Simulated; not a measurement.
# Zn(0001) / 5.25 Å vacuum / Zn(0001): current against voltage, part 2 of 2

Wanted: I(V), the biased transmission and the potential profile of Zn(0001) / 5.25 Å vacuum / Zn(0001).

unnamed code; plane-wave DFT, PBE, PAW files; density and current solved under bias between two reservoirs (Landauer), atoms on ideal sites; PAW set soft_1 (the session's first sound run).

So far. Step 2 (Current against voltage): The biased cycles converged, and the potential of a lead differs from one period to the next by at most 59 meV, more than the few hundredths of an eV wanted.

## 4. The same junction, with changed settings: output.current_voltage.fermi_cutoff = 16

A repeat with a changed input, to see how far the result depends on it.

This step: plane-wave DFT, PBE, PAW files; density and current solved under bias between two reservoirs (Landauer), atoms on ideal sites; changed: output.current_voltage.fermi_cutoff = 16; PAW set soft_1.

input.yaml reads:

```yaml
crystal:
  lattice:
    - [2.6648, 0.0, 0.0]
    - [-1.3324, 2.307784496, 0.0]
    - [0.0, 0.0, 63.7703]
  atoms:
    - { symbol: Zn, position: [0.3333333333, 0.6666666667, 0.1097689677] }
    - { symbol: Zn, position: [0.6666666667, 0.3333333333, 0.1485542643] }
    - { symbol: Zn, position: [0.3333333333, 0.6666666667, 0.1873395609] }
    - { symbol: Zn, position: [0.6666666667, 0.3333333333, 0.2261248575] }
    - { symbol: Zn, position: [0.3333333333, 0.6666666667, 0.2649101541] }
    - { symbol: Zn, position: [0.6666666667, 0.3333333333, 0.3036954507] }
    - { symbol: Zn, position: [0.3333333333, 0.6666666667, 0.3424807473] }
    - { symbol: Zn, position: [0.6666666667, 0.3333333333, 0.3812660439] }
    - { symbol: Zn, position: [0.3333333333, 0.6666666667, 0.4200513405] }
    - { symbol: Zn, position: [0.6666666667, 0.3333333333, 0.4588366371] }
    - { symbol: Zn, position: [0.6666666667, 0.3333333333, 0.5411633629] }
    - { symbol: Zn, position: [0.3333333333, 0.6666666667, 0.5799486595] }
    - { symbol: Zn, position: [0.6666666667, 0.3333333333, 0.6187339561] }
    - { symbol: Zn, position: [0.3333333333, 0.6666666667, 0.6575192527] }
    - { symbol: Zn, position: [0.6666666667, 0.3333333333, 0.6963045493] }
    - { symbol: Zn, position: [0.3333333333, 0.6666666667, 0.7350898459] }
    - { symbol: Zn, position: [0.6666666667, 0.3333333333, 0.7738751425] }
    - { symbol: Zn, position: [0.3333333333, 0.6666666667, 0.8126604391] }
    - { symbol: Zn, position: [0.6666666667, 0.3333333333, 0.8514457357] }
    - { symbol: Zn, position: [0.3333333333, 0.6666666667, 0.8902310323] }
kpoints:
  mp_grid: { grid: [8, 8, 1] }
hamiltonian:
  xc: pbe
  pseudopotentials: { kind: paw, paw: { folder: soft_1 } }
scf:
  occupations: { method: fermi_dirac, width: 0.1 }
  max_iter: 80
output:
  current_voltage:
    leads: [[4, 6], [14, 16]]
    bias: [0.3, 0.6, 1.0, 1.5, 2.0]
    kmesh: [24, 24]
    de: 0.036
    electrode_ends: [9, 10]
    fermi_cutoff: 16
  write_potential: true
  write_density: true
  volumetric_format: npy
```

On the command line:

```console
$ dft run input.yaml --threads 4 --pin off --max-ram 15360MiB --backend cpu --events-out ev --progress --plain --runs-dir out
```

Numbers of over 12 decimals in the logs are rounded to 6 here.

Output:

```text
[...]
Crystal: 20 atoms, lattice volume = 392.174 Å³
Basis set: ecut = 420 eV, 7803 PW (Γ)
Bands: 144, of which v1, the nominal top of the filled ones, is band 120 counted from 1 (119 counted from 0)
Symmetry: 12 space group operations
[...]
k-points: 10 of 64 (time reversal used)
[...]
SCF iter   1: F=—  HF=-66381.905837 eV  |F-HF|=—  |Δ(HF+E_count)|=         —  Δρ=4.79e-2  dr2=7.80e0  ethr=3.10e-3  ⟨swp⟩=10.0  Hψ=7613  notcnv=0  defer=50
[...]
SCF iter  10: F=-66379.882735 eV  HF=-66379.882735 eV  |F-HF|=1.50e-8  |Δ(HF+E_count)|=   8.36e-8  Δρ=2.00e-6  dr2=3.06e-8  ethr=4.17e-11  ⟨swp⟩=3.5  Hψ=3857  notcnv=0
SCF 1 converged in 10 iterations: F = -66379.882735 eV  dr2 = 3.06e-8
[...]
bias +0 V, iteration  1: dr2 6.73e-2 eV, mean Fermi level 7.5225 eV
bias +0 V, iteration  2: dr2 1.07e-3 eV, mean Fermi level 7.5168 eV
bias +0 V, iteration  3: dr2 5.81e-4 eV, mean Fermi level 7.5187 eV
bias +0 V, iteration  4: dr2 8.05e-5 eV, mean Fermi level 7.5184 eV
bias +0 V, iteration  5: dr2 5.32e-6 eV, mean Fermi level 7.5181 eV
bias +0 V, iteration  6: dr2 3.33e-7 eV, mean Fermi level 7.5180 eV
bias +0 V, iteration  7: dr2 5.71e-8 eV, mean Fermi level 7.5180 eV
bias +0.3 V, iteration  1: dr2 2.19e1 eV, mean Fermi level 7.5369 eV
bias +0.3 V, iteration  2: dr2 4.00e0 eV, mean Fermi level 7.5194 eV
bias +0.3 V, iteration  3: dr2 1.86e-2 eV, mean Fermi level 7.5185 eV
bias +0.3 V, iteration  4: dr2 1.09e-4 eV, mean Fermi level 7.5181 eV
bias +0.3 V, iteration  5: dr2 1.12e-5 eV, mean Fermi level 7.5179 eV
bias +0.3 V, iteration  6: dr2 1.36e-6 eV, mean Fermi level 7.5180 eV
bias +0.3 V, iteration  7: dr2 6.28e-7 eV, mean Fermi level 7.5180 eV
bias +0.3 V, iteration  8: dr2 2.07e-8 eV, mean Fermi level 7.5180 eV
bias +0.6 V, iteration  1: dr2 9.15e-5 eV, mean Fermi level 7.5182 eV
bias +0.6 V, iteration  2: dr2 1.18e-5 eV, mean Fermi level 7.5185 eV
bias +0.6 V, iteration  3: dr2 2.51e-7 eV, mean Fermi level 7.5187 eV
bias +0.6 V, iteration  4: dr2 1.52e-7 eV, mean Fermi level 7.5187 eV
bias +0.6 V, iteration  5: dr2 8.44e-9 eV, mean Fermi level 7.5187 eV
bias +1 V, iteration  1: dr2 1.52e-4 eV, mean Fermi level 7.5197 eV
bias +1 V, iteration  2: dr2 4.50e-5 eV, mean Fermi level 7.5198 eV
bias +1 V, iteration  3: dr2 5.46e-6 eV, mean Fermi level 7.5197 eV
bias +1 V, iteration  4: dr2 2.36e-7 eV, mean Fermi level 7.5198 eV
bias +1 V, iteration  5: dr2 7.85e-8 eV, mean Fermi level 7.5197 eV
bias +1.5 V, iteration  1: dr2 1.93e-4 eV, mean Fermi level 7.5210 eV
bias +1.5 V, iteration  2: dr2 1.94e-5 eV, mean Fermi level 7.5203 eV
bias +1.5 V, iteration  3: dr2 8.57e-7 eV, mean Fermi level 7.5201 eV
bias +1.5 V, iteration  4: dr2 2.31e-7 eV, mean Fermi level 7.5200 eV
bias +1.5 V, iteration  5: dr2 4.11e-8 eV, mean Fermi level 7.5200 eV
bias +2 V, iteration  1: dr2 4.88e-4 eV, mean Fermi level 7.5204 eV
bias +2 V, iteration  2: dr2 6.51e-5 eV, mean Fermi level 7.5198 eV
bias +2 V, iteration  3: dr2 9.09e-7 eV, mean Fermi level 7.5195 eV
bias +2 V, iteration  4: dr2 1.22e-7 eV, mean Fermi level 7.5194 eV
bias +2 V, iteration  5: dr2 7.46e-8 eV, mean Fermi level 7.5194 eV
transmission: 254 of 2440 steps passed
transmission: 494 of 2440 steps passed
[...]
transmission: 2440 of 2440 steps passed
[...]
SCF converged after 10 iterations
Free energy (F): -66379.882735 eV
[...]
Internal energy: -66379.673709 eV  (E = F + TS)
E sigma→0 (E₀):  -66379.778222 eV
Entropy (-TS):   -0.209026 eV (-10.451 meV/atom)
Fermi energy:    7.524580 eV
[...]
--- Band table (eV; the first three rows and the last of 10) ---
  k-point 0: bands = [... 116 lower, 2.5987, 2.6259, 3.7295, 3.7871, 4.5371, 4.6106, 5.9778, 6.0637, ... 20 higher]
  k-point 1: bands = [... 116 lower, 3.0517, 3.0788, 4.1131, 4.1579, 5.1602, 5.2251, 6.4415, 6.5345, ... 20 higher]
  k-point 2: bands = [... 116 lower, 4.2560, 4.2806, 5.2192, 5.2465, 6.8136, 6.8681, 7.8452, 7.9495, ... 20 higher]
  k-point 9: bands = [... 116 lower, 7.7884, 7.7942, 7.7943, 7.8029, 8.9273, 8.9341, 8.9510, 8.9584, ... 20 higher]
--- Current–voltage curve ---
[...]
electrodes : end at 29.26 and 34.51 Å
  density    : 178 bands, filled at a thermal energy of 1.000e-1 eV; current at 300 K
[...]
At 0 V the conductance is 1.8908e-6 S, 3.0745e13 S/m².
```

The job ended after 12 min (4 threads of Arm Neoverse V1, shared host; peak memory 1.8 GiB; 44 min of CPU time).

Cell area 6.150 Å². Table of current through one cell, I by bias:

| bias (V) | current through one cell, I (μA) |
| --- | --- |
| 0.000 | 0 |
| 0.300 | 0.550 |
| 0.600 | 1.06 |
| 1.000 | 1.69 |
| 1.500 | 2.49 |
| 2.000 | 3.40 |

Curves for up to five of the biases; the window between the two Fermi levels is ±V/2. The transmission per spin, zone mean by energy, zero at the mean Fermi level; read off at these points:

| energy (eV) | 0 V | 0.3 V | 0.6 V | 1.5 V | 2 V |
| --- | --- | --- | --- | --- | --- |
| -1.4 | - | - | - | - | 0.00794 |
| -1.3 | - | - | - | - | 0.00805 |
| -1.2 | - | - | - | - | 0.00853 |
| -1.1 | - | - | - | 0.00906 | 0.00932 |
| -1.0 | - | - | - | 0.00956 | 0.00966 |
| -0.9 | - | - | - | 0.0101 | 0.0105 |
| -0.8 | - | - | - | 0.0111 | 0.0109 |
| -0.7 | - | - | 0.0134 | 0.0121 | 0.0114 |
| -0.6 | - | - | 0.0148 | 0.0130 | 0.0120 |
| -0.5 | - | 0.0167 | 0.0163 | 0.0138 | 0.0139 |
| -0.4 | 0.0184 | 0.0181 | 0.0171 | 0.0144 | 0.0148 |
| -0.3 | 0.0196 | 0.0192 | 0.0185 | 0.0155 | 0.0164 |
| -0.2 | 0.0214 | 0.0200 | 0.0196 | 0.0174 | 0.0171 |
| -0.1 | 0.0228 | 0.0220 | 0.0205 | 0.0191 | 0.0178 |
| 0.0 | 0.0244 | 0.0235 | 0.0223 | 0.0205 | 0.0196 |
| 0.1 | 0.0259 | 0.0254 | 0.0244 | 0.0218 | 0.0215 |
| 0.2 | 0.0275 | 0.0270 | 0.0265 | 0.0237 | 0.0241 |
| 0.3 | 0.0294 | 0.0289 | 0.0281 | 0.0251 | 0.0254 |
| 0.4 | 0.0317 | 0.0308 | 0.0297 | 0.0269 | 0.0276 |
| 0.5 | - | 0.0327 | 0.0319 | 0.0302 | 0.0295 |
| 0.6 | - | - | 0.0340 | 0.0327 | 0.0312 |
| 0.7 | - | - | 0.0370 | 0.0349 | 0.0335 |
| 0.8 | - | - | - | 0.0372 | 0.0367 |
| 0.9 | - | - | - | 0.0396 | 0.0393 |
| 1.0 | - | - | - | 0.0422 | 0.0415 |
| 1.1 | - | - | - | 0.0455 | 0.0439 |
| 1.2 | - | - | - | - | 0.0474 |
| 1.3 | - | - | - | - | 0.0508 |
| 1.4 | - | - | - | - | 0.0548 |

Open channels of the leads at 0 V, zone mean against energy, zero at the Fermi level:

| energy (eV) | channels left | channels right |
| --- | --- | --- |
| -0.432 | 0.752 | 0.752 |
| -0.396 | 0.773 | 0.773 |
| -0.360 | 0.773 | 0.773 |
| -0.324 | 0.741 | 0.741 |
| -0.288 | 0.773 | 0.773 |
| -0.252 | 0.710 | 0.710 |
| -0.216 | 0.710 | 0.710 |
| -0.180 | 0.710 | 0.710 |
| -0.144 | 0.710 | 0.710 |
| -0.108 | 0.710 | 0.710 |
| -0.072 | 0.700 | 0.700 |
| -0.036 | 0.679 | 0.679 |
| 0.000 | 0.658 | 0.658 |
| 0.036 | 0.637 | 0.637 |
| 0.072 | 0.637 | 0.637 |
| 0.108 | 0.627 | 0.627 |
| 0.144 | 0.644 | 0.644 |
| 0.180 | 0.623 | 0.623 |
| 0.216 | 0.602 | 0.602 |
| 0.252 | 0.608 | 0.608 |
| 0.288 | 0.616 | 0.616 |
| 0.324 | 0.658 | 0.658 |
| 0.360 | 0.689 | 0.689 |
| 0.396 | 0.700 | 0.700 |
| 0.432 | 0.731 | 0.731 |

The Hartree potential energy less that at 0 V, planar mean by z:

| z (Å) | 0.3 V (eV) | 0.6 V (eV) | 1 V (eV) | 1.5 V (eV) | 2 V (eV) |
| --- | --- | --- | --- | --- | --- |
| 0.0 | -0.00288 | -0.00868 | -0.0143 | -0.0174 | -0.0200 |
| 2.5 | 0.0679 | 0.133 | 0.222 | 0.339 | 0.453 |
| 5.0 | 0.136 | 0.270 | 0.448 | 0.674 | 0.899 |
| 7.5 | 0.150 | 0.301 | 0.500 | 0.750 | 0.998 |
| 10.0 | 0.151 | 0.302 | 0.501 | 0.752 | 1.00 |
| 12.5 | 0.150 | 0.301 | 0.500 | 0.750 | 1.000 |
| 15.0 | 0.150 | 0.300 | 0.500 | 0.748 | 0.997 |
| 17.5 | 0.149 | 0.298 | 0.497 | 0.744 | 0.991 |
| 20.0 | 0.148 | 0.296 | 0.494 | 0.740 | 0.986 |
| 22.5 | 0.148 | 0.297 | 0.496 | 0.741 | 0.988 |
| 25.0 | 0.147 | 0.295 | 0.493 | 0.736 | 0.982 |
| 27.5 | 0.149 | 0.298 | 0.497 | 0.743 | 0.991 |
| 30.0 | 0.144 | 0.289 | 0.482 | 0.723 | 0.964 |
| 32.5 | -0.0671 | -0.132 | -0.215 | -0.314 | -0.410 |
| 35.0 | -0.145 | -0.289 | -0.481 | -0.722 | -0.964 |
| 37.5 | -0.149 | -0.297 | -0.495 | -0.742 | -0.992 |
| 40.0 | -0.149 | -0.297 | -0.495 | -0.743 | -0.993 |
| 42.5 | -0.148 | -0.295 | -0.492 | -0.738 | -0.986 |
| 45.0 | -0.145 | -0.290 | -0.484 | -0.726 | -0.970 |
| 47.5 | -0.147 | -0.293 | -0.489 | -0.736 | -0.984 |
| 50.0 | -0.149 | -0.298 | -0.497 | -0.747 | -0.998 |
| 52.5 | -0.150 | -0.299 | -0.498 | -0.746 | -0.995 |
| 55.0 | -0.150 | -0.299 | -0.495 | -0.742 | -0.989 |
| 57.5 | -0.147 | -0.294 | -0.492 | -0.740 | -0.992 |
| 60.0 | -0.107 | -0.219 | -0.368 | -0.551 | -0.728 |
| 62.5 | -0.0388 | -0.0808 | -0.135 | -0.199 | -0.260 |

The conductance at 0 V is unchanged within 0.05 %.

## 5. Outcome

- conductance at 0 V: 3.1e13 S/m²
- current density at 0.3 V: 8.95e12 A/m²
- current density at 0.6 V: 1.72e13 A/m²
- current density at 1 V: 2.75e13 A/m²
- current density at 1.5 V: 4.05e13 A/m²
- current density at 2 V: 5.53e13 A/m²
- voltage drop at 2 V: 1.97 V

In words: The junction passes 5.5e13 A/m² at 2 V and has a conductance of 3.1e13 S/m² at 0 V. With 0.024 G0 per surface cell the junction is in the tunnelling regime. 98.6 % of the bias falls between the cuts in the two leads at 2 V, the rest at the reservoirs. I/V changes by a factor of 0.93 from 0.3 to 2 V: the curve is close to ohmic. At such a bias the atoms are still frozen at their places and the functional is that of the ground state; both are approximations. The leads' potential fails to repeat by up to 59 meV, more than the few hundredths of an eV wanted. On every other k-point the current differs by up to 3.0 % (at 0.6 V), a sign, though no proof, that the mesh serves.

[Logs are printed without paths, hosts, clocks, repeated set-up lines and the standing remarks that a program may print on its own settings, such as how far it seeks lower states.]

[Hosts, paths, dates, database ids (printed as entryN), source tags and the programs' standing remarks are cut or masked in the printed files.]
